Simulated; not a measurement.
# Random alloy of the tetragonal HfO2-TiO2 line, x = 0.3125 (96 atoms): relaxation and levels of theory

Which bonds does the relaxation leave, and how do the Kohn-Sham gap, forces and pressure change with k-mesh and functional?

Calculated with an electronic-structure code: Kohn-Sham DFT, PBE, PAW (set soft_2), plane waves; cutoff 420 eV, k-mesh 2×2×2, fermi-dirac smearing of 0.025 eV.

**The cell**

The cell holds 96 atoms: 22 Hf, 64 O and 10 Ti. Cell: a = 9.995 Å, b = 9.995 Å, c = 10.296 Å, α = 90.0°, β = 90.0°, γ = 90.0°. It derives from HfO2 (tetragonal HfO2-TiO2) and TiO2, repeated 2×2×2. Tetragonal HfO2-TiO2: 96 atoms, 10 of 32 Hf sites given to Ti at random, cell and internal coordinates interpolated linearly between the end members (Vegard's rule); not relaxed, displaced by a Gaussian of 0.02 Å. Lattice constants are starting values near those of PBE.

Cell and atoms were relaxed with PBE. The walk converged after 48 steps by the program's count, with a largest force component of 0.00632 eV/Å; it began at an r.m.s. force component of 0.69 eV/Å. The edges went from 9.995, 9.995, 10.296 to 10.246, 10.144, 10.598 Å, and the volume from 10.715 to 11.310 Å³ an atom (+5.6 %).

The input of the reference single point:

```yaml
crystal:
  lattice:
    - [10.24608, -0.00716, -0.0158]
    - [-0.00716, 10.10757, -0.86448]
    - [-0.01628, -0.89053, 10.56003]
  atoms:
    - { symbol: Hf, position: [0.22539, 0.39377, 0.10529] }
    - { symbol: Hf, position: [0.27338, 0.11025, 0.39741] }
    - { symbol: O, position: [0.12118, 0.02235, 0.01403] }
    - { symbol: O, position: [0.1271, 0.02331, 0.2673] }
    [... 90 atom lines left out ...]
    - { symbol: O, position: [0.66021, 0.77744, 0.9274] }
    - { symbol: O, position: [0.58339, 0.7721, 0.67323] }
kpoints:
  mp_grid: { grid: [2, 2, 2] }
hamiltonian:
  xc: pbe
scf:
  occupations: { method: fermi_dirac, width: 0.025 }
output:
  forces: true
  stress: true
  populations: true
  dos:
    method: { smearing: { sigma: 0.08 } }
    de: 0.05
    projected: { site_lists: { Hf: [Hf], O: [O], Ti: [Ti] } }
  eigenvalues: true
  write_density: true
  write_potential: true
  volumetric_format: npy
```

**Bonds after relaxation**

Bonds by pair of elements; cutoffs follow the first minimum of g(r), held within bounds set by covalent radii, and pairs that aren't listed don't count as bonded:

| pair A-B | cutoff (Å) | bonds | mean length (Å) | spread (Å) | shortest (Å) | B about A | A about B |
| --- | --- | --- | --- | --- | --- | --- | --- |
| O-Hf | 2.82 | 154 | 2.15 | 0.082 | 2.02 | 2.41 | 7 |
| O-Ti | 2.83 | 70 | 2.09 | 0.168 | 1.83 | 1.09 | 7 |

How many atoms have how many bonded neighbours:

| element | mean | 3 | 4 | 7 |
| --- | --- | --- | --- | --- |
| Hf | 7 | 0 | 0 | 22 |
| O | 3.5 | 32 | 32 | 0 |
| Ti | 7 | 0 | 0 | 10 |

**Levels of theory**

Single points at the relaxed geometry:

| functional | k-mesh | Kohn-Sham gap (eV) | pressure (GPa) | r.m.s. force component (eV/Å) | SCF cycles | time |
| --- | --- | --- | --- | --- | --- | --- |
| PBE | 2×2×2 | 2.763 | 0.00 | 0.002 | 11 | 9 s |
| PBE | 3×3×3 | 2.763 | 0.00 | 0.002 | 11 | 15 s |
| PBE | 1×1×1 | 2.763 | 0.03 | 0.008 | 11 | 4.5 s |
| HSE06 | 1×1×1 | 4.320 | -6.37 | 0.123 | 27 | 53 s |
| r2SCAN | 2×2×2 | 3.117 | -5.53 | 0.046 | 12 | 14 s |
| PBEsol | 2×2×2 | 2.735 | -7.20 | 0.042 | 12 | 9.6 s |

The gap is that between the highest filled and lowest empty Kohn-Sham level on the run's k-points. Cutoffs: 420 eV for PBE, HSE06 and PBEsol; 500 eV for r2SCAN.

**Findings**

The relaxation changed a cell angle by 9.7°, the edge ratios by 1.4 % and moved atoms by 0.51 Å r.m.s., so the cell may have left the structure that it is named for. The Kohn-Sham gap is 2.76 eV with PBE on the 2×2×2 mesh and 2.76 eV on 3×3×3. On the 1×1×1 mesh HSE06 changes the gap by +1.56 eV against PBE. Carrying that shift over to the 3×3×3 mesh gives 2.76 + 1.56 = 4.32 eV, an estimate that takes the shift to be alike at all k-points. On the reference's mesh the gap changes with r2SCAN by +0.35 eV and PBEsol by -0.03 eV. Against the reference the pressure changes with r2SCAN by -5.5 GPa and PBEsol by -7.2 GPa; a negative change means a smaller volume than PBE would take. The denser mesh moves the energy by -0.0 meV/atom and the pressure by +0.00 GPa.

Limits: All single points share the geometry relaxed with PBE. One random arrangement of the atoms on their sites. Spin–orbit coupling is left out, which matters for the levels of the heavy elements. In some runs the program notes that the exchange threshold is loose for the stress and the SCF threshold is loose for the stress.

Measured cost of this study's runs, whether or not they are used above (Hf11Ti5O32, 96 atoms), all on 1 × NVIDIA H100 80GB HBM3 with 6 threads of AMD EPYC 7R13 (Zen 3), shared host:

| run | level | k-mesh | cutoff | wall time |
| --- | --- | --- | --- | --- |
| SCF | PBE | 2×2×2 | 420 eV | 5.4 s |
| cell relaxation | PBE | 2×2×2 | 420 eV | 3.3 min |
| SCF and DOS | PBE | 2×2×2 | 420 eV | 9 s |
| SCF and DOS | PBE | 3×3×3 | 420 eV | 15 s |
| SCF and DOS | PBE | 1×1×1 | 420 eV | 4.5 s |
| SCF and DOS | HSE06 | 1×1×1 | 420 eV | 53 s |
| SCF and DOS | r2SCAN | 2×2×2 | 500 eV | 14 s |
| SCF and DOS | PBEsol | 2×2×2 | 420 eV | 9.6 s |

[Logs are printed without paths, hosts, clocks, repeated set-up lines and the standing remarks that a program may print on its own settings, such as how far it seeks lower states.]

[Hosts, paths, dates, database ids (printed as entryN), source tags and the programs' standing remarks are cut or masked in the printed files.]
